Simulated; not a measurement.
Entries from a set of simulations; values are calculated unless marked as measured.

```xyz
3
Lattice="0.000 3.099 3.099 3.099 0.000 3.099 3.099 3.099 0.000" Properties=species:S:1:pos:R:3 pbc="T T T" subject="Lattice dynamics of PtSe2 (model cell, started as fluorite)" method="DFT PBEsol, scalar-relativistic, plane waves, PAW" program="unnamed code" settings_of_one_run="cutoff 420 eV, 12×12×12 k-mesh, 4×4×4 q-mesh, Methfessel-Paxton occupations, smearing width 0.2 eV" cost="4 runs, 26 min in all on 4 threads of Arm Neoverse V1, shared host (the runs of this entry)" notes="The structure was built from a prototype and need not be the compound’s stable phase. The program’s warnings: eigensolver not converged, phonon interpolation lacks quadrupole term and vibrations at or below zero. With no gap, or one that is small against the smearing, the frequencies hang on the k mesh and the smearing, most of all near Kohn anomalies. A semilocal functional can close a gap that the real compound would have, so the metallic treatment may be an artefact of the level. Spin-orbit coupling is left out, which can matter for the heavy elements here. A phonon run warned that its eigensolver left some bands unconverged in a pass. The starting cell was built on a prototype and not taken from a measurement, so the phase need not exist. These are harmonic frequencies at zero temperature: anharmonic shifts, linewidths and thermal expansion are left out." space_group_after_relaxation_within_0p01_a="Fm-3m" volume_per_atom="19.8 Å³" electronic_character="no gap on this mesh" highest_optical_mode_at_the_zone_centre_no_lo_to_term="28.5 cm⁻¹" lowest_optical_zone_centre_mode="-80.1 cm⁻¹" lowest_mode_on_the_q_mesh_acoustic_modes_at_gamma_apart="-90.0 cm⁻¹" highest_frequency_on_the_path_or_at_a_solved_wavevector="171 cm⁻¹" imaginary_modes_on_the_4x4x4_q_mesh="yes"
Pt    0.000    0.000    0.000
Se    1.550    1.550    1.550
Se    4.649    4.649    4.649
```

[Logs are printed without paths, hosts, clocks, repeated set-up lines and the standing remarks that a program may print on its own settings, such as how far it seeks lower states.]

[Hosts, paths, dates, database ids (printed as entryN), source tags and the programs' standing remarks are cut or masked in the printed files.]
